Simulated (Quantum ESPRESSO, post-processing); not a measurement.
# 1T-PdS2, 1 layer: vacuum convergence, part 2 of 2

Wanted: the cheapest sound input for 1T-PdS2, 1 layer, from a series that sets result against time.

Quantum ESPRESSO 7.5; plane-wave DFT, PBE, GBRV ultrasoft pseudopotentials.

So far. Step 3 (Electrostatic potential): Inside the slab this potential holds the local part of the pseudopotentials, which can be repulsive at the nuclei; only its value in the vacuum has a meaning of its own. Step 5 (Electrostatic potential): Counted from each run's own zero (the valence top), the vacuum level differs from the first run's by +0 meV.

## (6) SCF with pw.x: 14 Å of vacuum

c4.in reads:

```
&control
  prefix = 'c4'
  outdir = './out'
  pseudo_dir = './pseudo'
  calculation = 'scf'
  tprnfor = .true.
/
&system
  ibrav = 0
  nat = 3
  ntyp = 2
  ecutwfc = 40
  ecutrho = 200
  occupations = 'smearing'
  smearing = 'fd'
  degauss = 0.004
/
&electrons
  conv_thr = 1e-07
  mixing_beta = 0.4
  electron_maxstep = 120
  mixing_mode = 'local-TF'
/
ATOMIC_SPECIES
  S   32.0600  s_pbe_v1.4.uspp.F.UPF
  Pd  106.4200  pd_pbe_v1.4.uspp.F.UPF
CELL_PARAMETERS angstrom
  3.55000000000000 0.00000000000000 0.00000000000000
  -1.77500000000000 3.07439018343476 0.00000000000000
  0.00000000000000 0.00000000000000 16.17826322253916
ATOMIC_POSITIONS crystal
  S   0.666666666667 0.333333333333 0.432679324332
  Pd  0.000000000000 0.000000000000 0.500000000000
  S   0.333333333333 0.666666666667 0.567320675668
K_POINTS automatic
  12 12 1 0 0 0
```

The run is started by

```console
OMP_NUM_THREADS=1 mpirun -n 4 pw.x -nk 4 -in c4.in > c4.out
```

What it wrote:

```text
[banner, memory and clock lines left out]
Program PWSCF v.7.5 starts
[...]
Message from routine setup:
[...]
number of electrons       =        28.00
     number of Kohn-Sham states=           18
     kinetic-energy cutoff     =      40.0000  Ry
     charge density cutoff     =     200.0000  Ry
[...]
number of k points=    19  Fermi-Dirac smearing, width (Ry)=  0.0040
[...]
Dense  grid:    56801 G-vectors     FFT dimensions: (  32,  32, 144)
[...]
negative rho (up, down):  8.063E-02 0.000E+00
     Starting wfcs are   20 randomized atomic wfcs
[...]
negative rho (up, down):  7.781E-02 0.000E+00
[...]
estimated scf accuracy    <       3.45325768 Ry
[...]
negative rho (up, down):  8.813E-02 0.000E+00
[...]
estimated scf accuracy    <       0.70079117 Ry
[...]
negative rho (up, down):  9.813E-02 0.000E+00
[...]
estimated scf accuracy    <       0.03687626 Ry
[...]
negative rho (up, down):  1.058E-01 0.000E+00
[...]
estimated scf accuracy    <       0.02621147 Ry
[...]
negative rho (up, down):  1.050E-01 0.000E+00
[...]
estimated scf accuracy    <       0.00600197 Ry
[...]
negative rho (up, down):  9.773E-02 0.000E+00
[...]
estimated scf accuracy    <       0.00108466 Ry
[...]
negative rho (up, down):  9.476E-02 0.000E+00
[...]
estimated scf accuracy    <       0.00037963 Ry
[...]
negative rho (up, down):  8.885E-02 0.000E+00
[...]
estimated scf accuracy    <       0.00060624 Ry
[...]
negative rho (up, down):  8.615E-02 0.000E+00
[...]
estimated scf accuracy    <       0.00002679 Ry
[...]
negative rho (up, down):  8.532E-02 0.000E+00
[...]
estimated scf accuracy    <       0.00007516 Ry
[...]
negative rho (up, down):  8.530E-02 0.000E+00
[...]
estimated scf accuracy    <       0.00000569 Ry
[...]
negative rho (up, down):  8.534E-02 0.000E+00
[...]
estimated scf accuracy    <       0.00000204 Ry
[...]
negative rho (up, down):  8.533E-02 0.000E+00
[...]
the Fermi energy is    -0.7787 ev
!    total energy              =    -246.91186415 Ry
     estimated scf accuracy    <          2.8E-09 Ry
     smearing contrib. (-TS)   =      -0.00000073 Ry
     internal energy E=F+TS    =    -246.91186342 Ry
[...]
one-electron contribution =    -929.33464617 Ry
     hartree contribution      =     468.76554271 Ry
     xc contribution           =     -48.24957173 Ry
     ewald contribution        =     261.90681178 Ry
     convergence has been achieved in  13 iterations
     negative rho (up, down):  8.533E-02 0.000E+00
[...]
Total force =     0.102623     Total SCF correction =     0.000050
[...]
```

Wall time 23 s (4 MPI ranks of Intel Xeon Platinum 8259CL at 2.50GHz (Skylake/Cascade Lake), shared host); peak memory 0.38 GiB.

Read from the output:

- free energy: -3359.4071 eV
- Fermi energy: -0.7787 eV
- valence top, on the run's zero: -1.348 eV
- conduction bottom, on the run's zero: -0.2720 eV

The program's own clock; routines nest. Time by routine:

```tsv
routine	wall time (s)	calls
PWSCF	22.63	1
electrons	20.25	1
c_bands	9.95	13
cegterg	8.23	65
h_psi	6.99	390
fftw	6.51	7408
vloc_psi	6.2	390
mix_rho	4.36	13
sum_band	3.46	13
ffts	2.38	1503
init_run	1.87	1
newd	1.76	14
hinit0	1.02	1
fft	0.95	191
```

## (7) Electrostatic potential

c4.pot.in reads:

```
&inputpp
  prefix = 'c4'
  outdir = './out'
  filplot = 'c4.pot.dat'
  plot_num = 11
/
```

The run is started by

```console
OMP_NUM_THREADS=1 mpirun -n 4 pp.x -in c4.pot.in > c4.pot.out
```

Run time: 1.6 s. Hardware: 4 MPI ranks; peak memory 0.11 GiB; 5.6 s of CPU time.

Numbers from this step:

- potential in the middle of the vacuum, over the valence top: 6.072 eV

Counted from each run's own zero (the valence top), the vacuum level differs from the first run's by -0 meV.

## (8) Self-consistent run: 12 Å of vacuum

c6.in, as its differences from the input of step 6:

```diff
@@ -1,3 +1,3 @@
 &control
-  prefix = 'c4'
+  prefix = 'c6'
   outdir = './out'
@@ -29,7 +29,7 @@
   -1.77500000000000 3.07439018343476 0.00000000000000
-  0.00000000000000 0.00000000000000 16.17826322253916
+  0.00000000000000 0.00000000000000 14.17826322253916
 ATOMIC_POSITIONS crystal
-  S   0.666666666667 0.333333333333 0.432679324332
+  S   0.666666666667 0.333333333333 0.423183002447
   Pd  0.000000000000 0.000000000000 0.500000000000
-  S   0.333333333333 0.666666666667 0.567320675668
+  S   0.333333333333 0.666666666667 0.576816997553
 K_POINTS automatic
```

The run is started by

```console
OMP_NUM_THREADS=1 mpirun -n 4 pw.x -nk 4 -in c6.in > c6.out
```

What it wrote:

```text
[banner, memory and clock lines left out]
Program PWSCF v.7.5 starts
[...]
Message from routine setup:
[...]
number of electrons       =        28.00
     number of Kohn-Sham states=           18
     kinetic-energy cutoff     =      40.0000  Ry
     charge density cutoff     =     200.0000  Ry
[...]
number of k points=    19  Fermi-Dirac smearing, width (Ry)=  0.0040
[...]
Dense  grid:    49729 G-vectors     FFT dimensions: (  32,  32, 125)
[...]
negative rho (up, down):  8.146E-02 0.000E+00
     Starting wfcs are   20 randomized atomic wfcs
[...]
negative rho (up, down):  7.994E-02 0.000E+00
[...]
estimated scf accuracy    <       3.46464302 Ry
[...]
negative rho (up, down):  9.029E-02 0.000E+00
[...]
estimated scf accuracy    <       0.69043775 Ry
[...]
negative rho (up, down):  9.887E-02 0.000E+00
[...]
estimated scf accuracy    <       0.03629587 Ry
[...]
negative rho (up, down):  1.054E-01 0.000E+00
[...]
estimated scf accuracy    <       0.02741081 Ry
[...]
negative rho (up, down):  1.042E-01 0.000E+00
[...]
estimated scf accuracy    <       0.00559465 Ry
[...]
negative rho (up, down):  9.597E-02 0.000E+00
[...]
estimated scf accuracy    <       0.00106967 Ry
[...]
negative rho (up, down):  9.260E-02 0.000E+00
[...]
estimated scf accuracy    <       0.00032460 Ry
[...]
negative rho (up, down):  8.718E-02 0.000E+00
[...]
estimated scf accuracy    <       0.00048404 Ry
[...]
negative rho (up, down):  8.580E-02 0.000E+00
[...]
estimated scf accuracy    <       0.00000970 Ry
[...]
negative rho (up, down):  8.517E-02 0.000E+00
[...]
estimated scf accuracy    <       0.00003040 Ry
[...]
negative rho (up, down):  8.521E-02 0.000E+00
[...]
estimated scf accuracy    <       0.00000388 Ry
[...]
negative rho (up, down):  8.522E-02 0.000E+00
[...]
the Fermi energy is    -0.1117 ev
!    total energy              =    -246.91185607 Ry
     estimated scf accuracy    <       0.00000005 Ry
     smearing contrib. (-TS)   =      -0.00000073 Ry
     internal energy E=F+TS    =    -246.91185534 Ry
[...]
one-electron contribution =    -775.71580267 Ry
     hartree contribution      =     392.64329185 Ry
     xc contribution           =     -48.24971427 Ry
     ewald contribution        =     184.41036975 Ry
     convergence has been achieved in  12 iterations
     negative rho (up, down):  8.522E-02 0.000E+00
[...]
Total force =     0.102654     Total SCF correction =     0.000257
[...]
```

Wall time 20 s (4 MPI ranks); peak memory 0.36 GiB.

Numbers from this step:

| Property | Result |
| --- | --- |
| free energy | -3359.4069 eV |
| Fermi energy | -0.1117 eV |
| valence top, on the run's zero | -0.6804 eV |
| conduction bottom, on the run's zero | 0.3949 eV |
| gap by band count | 1.075 eV |

The program's own clock; routines nest. Time by routine:

```tsv
routine	wall time (s)	calls
PWSCF	19.17	1
electrons	17.06	1
c_bands	8.45	12
cegterg	7.37	60
h_psi	6.3	360
fftw	5.81	6928
vloc_psi	5.54	360
mix_rho	3.42	12
sum_band	2.97	12
ffts	2.02	1308
init_run	1.6	1
newd	1.54	13
v_of_rho	0.73	13
hinit0	0.58	1
```

## (9) Potential by pp.x

c6.pot.in reads:

```
&inputpp
  prefix = 'c6'
  outdir = './out'
  filplot = 'c6.pot.dat'
  plot_num = 11
/
```

The run is started by

```console
OMP_NUM_THREADS=1 mpirun -n 4 pp.x -in c6.pot.in > c6.pot.out
```

Elapsed: 1.4 s, on 4 MPI ranks; peak memory 0.11 GiB.

This step gave:

| Item | Value |
| --- | --- |
| potential in the middle of the vacuum, over the valence top | 6.071 eV |

Counted from each run's own zero (the valence top), the vacuum level differs from the first run's by -1 meV.

## (10) Self-consistent run: 10 Å of vacuum

c8.in, as its differences from the input of step 8:

```diff
@@ -1,3 +1,3 @@
 &control
-  prefix = 'c6'
+  prefix = 'c8'
   outdir = './out'
@@ -29,7 +29,7 @@
   -1.77500000000000 3.07439018343476 0.00000000000000
-  0.00000000000000 0.00000000000000 14.17826322253916
+  0.00000000000000 0.00000000000000 12.17826322253916
 ATOMIC_POSITIONS crystal
-  S   0.666666666667 0.333333333333 0.423183002447
+  S   0.666666666667 0.333333333333 0.410567575083
   Pd  0.000000000000 0.000000000000 0.500000000000
-  S   0.333333333333 0.666666666667 0.576816997553
+  S   0.333333333333 0.666666666667 0.589432424917
 K_POINTS automatic
```

The run is started by

```console
OMP_NUM_THREADS=1 mpirun -n 4 pw.x -nk 4 -in c8.in > c8.out
```

What it wrote:

```text
[banner, memory and clock lines left out]
Program PWSCF v.7.5 starts
[...]
Message from routine setup:
[...]
number of electrons       =        28.00
     number of Kohn-Sham states=           18
     kinetic-energy cutoff     =      40.0000  Ry
     charge density cutoff     =     200.0000  Ry
[...]
number of k points=    19  Fermi-Dirac smearing, width (Ry)=  0.0040
[...]
Dense  grid:    42667 G-vectors     FFT dimensions: (  32,  32, 108)
[...]
negative rho (up, down):  8.034E-02 0.000E+00
     Starting wfcs are   20 randomized atomic wfcs
[...]
negative rho (up, down):  7.807E-02 0.000E+00
[...]
estimated scf accuracy    <       3.46491558 Ry
[...]
negative rho (up, down):  8.867E-02 0.000E+00
[...]
estimated scf accuracy    <       0.70586189 Ry
[...]
negative rho (up, down):  9.718E-02 0.000E+00
[...]
estimated scf accuracy    <       0.03664026 Ry
[...]
negative rho (up, down):  1.033E-01 0.000E+00
[...]
estimated scf accuracy    <       0.02749933 Ry
[...]
negative rho (up, down):  1.016E-01 0.000E+00
[...]
estimated scf accuracy    <       0.00570889 Ry
[...]
negative rho (up, down):  9.199E-02 0.000E+00
[...]
estimated scf accuracy    <       0.00091414 Ry
[...]
negative rho (up, down):  8.884E-02 0.000E+00
[...]
estimated scf accuracy    <       0.00017929 Ry
[...]
negative rho (up, down):  8.572E-02 0.000E+00
[...]
estimated scf accuracy    <       0.00029731 Ry
[...]
negative rho (up, down):  8.540E-02 0.000E+00
[...]
estimated scf accuracy    <       0.00000154 Ry
[...]
negative rho (up, down):  8.508E-02 0.000E+00
[...]
estimated scf accuracy    <       0.00000570 Ry
[...]
negative rho (up, down):  8.512E-02 0.000E+00
[...]
estimated scf accuracy    <       0.00000184 Ry
[...]
negative rho (up, down):  8.513E-02 0.000E+00
[...]
estimated scf accuracy    <       0.00000018 Ry
[...]
negative rho (up, down):  8.513E-02 0.000E+00
[...]
the Fermi energy is     0.7736 ev
!    total energy              =    -246.91186169 Ry
     estimated scf accuracy    <       0.00000002 Ry
     smearing contrib. (-TS)   =      -0.00000073 Ry
     internal energy E=F+TS    =    -246.91186096 Ry
[...]
one-electron contribution =    -623.93133405 Ry
     hartree contribution      =     317.65952201 Ry
     xc contribution           =     -48.24943852 Ry
     ewald contribution        =     107.60938960 Ry
     convergence has been achieved in  13 iterations
     negative rho (up, down):  8.513E-02 0.000E+00
[...]
Total force =     0.102703     Total SCF correction =     0.000238
[...]
```

The job ended after 16 s (4 MPI ranks; peak memory 0.43 GiB; 64 s of CPU time).

Numbers from this step:

- free energy: -3359.4070 eV
- Fermi energy: 0.7736 eV
- valence top, on the run's zero: 0.2047 eV
- conduction bottom, on the run's zero: 1.280 eV
- gap by band count: 1.076 eV

The program's own clock; routines nest. Time by routine:

```tsv
routine	wall time (s)	calls
PWSCF	15.39	1
electrons	12.93	1
c_bands	6.86	13
cegterg	6.01	65
h_psi	5.35	340
fftw	5.01	7458
vloc_psi	4.79	340
mix_rho	2.79	13
init_run	2.09	1
sum_band	1.98	13
ffts	1.85	1443
newd	0.94	14
hinit0	0.75	1
fft	0.62	191
```

## (11) Potential by pp.x

c8.pot.in reads:

```
&inputpp
  prefix = 'c8'
  outdir = './out'
  filplot = 'c8.pot.dat'
  plot_num = 11
/
```

The run is started by

```console
OMP_NUM_THREADS=1 mpirun -n 4 pp.x -in c8.pot.in > c8.pot.out
```

Wall time 1.4 s (4 MPI ranks); peak memory 0.11 GiB.

Read from the output:

```
potential in the middle of the vacuum, over the valence top : 6.072 eV
```

Counted from each run's own zero (the valence top), the vacuum level differs from the first run's by -1 meV.

## (12) Self-consistent run: 8 Å of vacuum

c10.in, as its differences from the input of step 10:

```diff
@@ -1,3 +1,3 @@
 &control
-  prefix = 'c8'
+  prefix = 'c10'
   outdir = './out'
@@ -29,7 +29,7 @@
   -1.77500000000000 3.07439018343476 0.00000000000000
-  0.00000000000000 0.00000000000000 12.17826322253916
+  0.00000000000000 0.00000000000000 10.17826322253916
 ATOMIC_POSITIONS crystal
-  S   0.666666666667 0.333333333333 0.410567575083
+  S   0.666666666667 0.333333333333 0.392994355967
   Pd  0.000000000000 0.000000000000 0.500000000000
-  S   0.333333333333 0.666666666667 0.589432424917
+  S   0.333333333333 0.666666666667 0.607005644033
 K_POINTS automatic
```

The run is started by

```console
OMP_NUM_THREADS=1 mpirun -n 4 pw.x -nk 4 -in c10.in > c10.out
```

What it wrote:

```text
[banner, memory and clock lines left out]
Program PWSCF v.7.5 starts
[...]
Message from routine setup:
[...]
number of electrons       =        28.00
     number of Kohn-Sham states=           18
     kinetic-energy cutoff     =      40.0000  Ry
     charge density cutoff     =     200.0000  Ry
[...]
number of k points=    19  Fermi-Dirac smearing, width (Ry)=  0.0040
[...]
Dense  grid:    35691 G-vectors     FFT dimensions: (  32,  32,  90)
[...]
negative rho (up, down):  8.016E-02 0.000E+00
     Starting wfcs are   20 randomized atomic wfcs
[...]
negative rho (up, down):  7.619E-02 0.000E+00
[...]
estimated scf accuracy    <       3.46599944 Ry
[...]
negative rho (up, down):  8.478E-02 0.000E+00
[...]
estimated scf accuracy    <       0.70012013 Ry
[...]
negative rho (up, down):  9.256E-02 0.000E+00
[...]
estimated scf accuracy    <       0.03589194 Ry
[...]
negative rho (up, down):  9.718E-02 0.000E+00
[...]
estimated scf accuracy    <       0.02707502 Ry
[...]
negative rho (up, down):  9.480E-02 0.000E+00
[...]
estimated scf accuracy    <       0.00498318 Ry
[...]
negative rho (up, down):  8.698E-02 0.000E+00
[...]
estimated scf accuracy    <       0.00075908 Ry
[...]
negative rho (up, down):  8.532E-02 0.000E+00
[...]
estimated scf accuracy    <       0.00004155 Ry
[...]
negative rho (up, down):  8.502E-02 0.000E+00
[...]
estimated scf accuracy    <       0.00011693 Ry
[...]
negative rho (up, down):  8.503E-02 0.000E+00
[...]
estimated scf accuracy    <       0.00000299 Ry
[...]
negative rho (up, down):  8.498E-02 0.000E+00
[...]
estimated scf accuracy    <       0.00000013 Ry
[...]
negative rho (up, down):  8.499E-02 0.000E+00
[...]
estimated scf accuracy    <       0.00000026 Ry
[...]
negative rho (up, down):  8.499E-02 0.000E+00
[...]
the Fermi energy is     2.0093 ev
!    total energy              =    -246.91182571 Ry
     estimated scf accuracy    <       0.00000007 Ry
     smearing contrib. (-TS)   =      -0.00000074 Ry
     internal energy E=F+TS    =    -246.91182497 Ry
[...]
one-electron contribution =    -475.08783180 Ry
     hartree contribution      =     244.51216169 Ry
     xc contribution           =     -48.24999178 Ry
     ewald contribution        =      31.91383692 Ry
     convergence has been achieved in  12 iterations
     negative rho (up, down):  8.499E-02 0.000E+00
[...]
Total force =     0.102689     Total SCF correction =     0.000482
[...]
```

It took 12 s on 4 MPI ranks; peak memory 0.4 GiB; 48 s of CPU time.

Read from the output:

| Quantity | Value |
| --- | --- |
| free energy | -3359.4065 eV |
| Fermi energy | 2.009 eV |
| valence top, on the run's zero | 1.442 eV |
| conduction bottom, on the run's zero | 2.515 eV |
| gap by band count | 1.074 eV |

The program's own clock; routines nest. Time by routine:

```tsv
routine	wall time (s)	calls
PWSCF	11.45	1
electrons	9.47	1
c_bands	4.95	12
cegterg	4.29	60
h_psi	3.82	284
fftw	3.6	6872
vloc_psi	3.42	284
mix_rho	2.07	12
init_run	1.63	1
sum_band	1.47	12
ffts	1.47	1342
hinit0	0.69	1
newd	0.59	13
fft	0.49	178
```

## (13) Potential by pp.x

c10.pot.in reads:

```
&inputpp
  prefix = 'c10'
  outdir = './out'
  filplot = 'c10.pot.dat'
  plot_num = 11
/
```

The run is started by

```console
OMP_NUM_THREADS=1 mpirun -n 4 pp.x -in c10.pot.in > c10.pot.out
```

The job ended after 1.4 s (4 MPI ranks; peak memory 0.11 GiB; 4.6 s of CPU time).

This step gave:

```
potential in the middle of the vacuum, over the valence top : 6.064 eV
```

Counted from each run's own zero (the valence top), the vacuum level differs from the first run's by -9 meV.

## (14) The series side by side

All levels:

```tsv
level	vacuum level over the valence top (eV)	its change from the first (meV)	energy from the first (meV an atom)	SCF iterations	wall time (s)	peak memory (GiB)	CPU time (s)
24 Å of vacuum	6.073	0	0	15	41.44	0.71	164.8
18 Å of vacuum	6.073	0.05011	-0.0234	14	30.87	0.6	122.6
14 Å of vacuum	6.072	-0.3347	-0.02585	13	23.33	0.38	92.48
12 Å of vacuum	6.071	-1.231	0.01079	12	19.87	0.36	78.65
10 Å of vacuum	6.072	-1.039	-0.01469	13	16.09	0.43	63.54
8 Å of vacuum	6.064	-8.546	0.1485	12	12.15	0.4	47.79
```

## (15) Results

```json
{
 "vacuum level over the valence top, 24 Å of vacuum": "6.073 eV",
 "cheapest step of the main series that, with all steps before it, keeps the vacuum level within 20 meV of the first": "8 Å of vacuum: -9 meV, 48 s of CPU time against 2.7 min",
 "setting with the largest shift of the level": "8 Å of vacuum: -9 meV"
}
```

What this shows: The cheapest step of the main series that, with all steps before it, keeps the vacuum level within 20 meV of the first is 8 Å of vacuum: -9 meV, 48 s of CPU time against 2.7 min. Over the series the energy moves by up to 0.149 meV an atom and the vacuum level by up to 9 meV. The level is read in the middle of the vacuum, where a short gap still holds the tails of both faces. The times come from a shared host and are rough. Peak memory is sampled during the run and can miss the peak. The geometry is as built, not relaxed.

[Logs are printed without paths, hosts, clocks, repeated set-up lines and the standing remarks that a program may print on its own settings, such as how far it seeks lower states.]

[Hosts, paths, dates, database ids (printed as entryN), source tags and the programs' standing remarks are cut or masked in the printed files.]

[Maps of the electrostatic potential energy from the unnamed code leave out the sawtooth potential of an applied field or a dipole correction, so their vacuum need not be flat; planar profiles and work functions include it.]
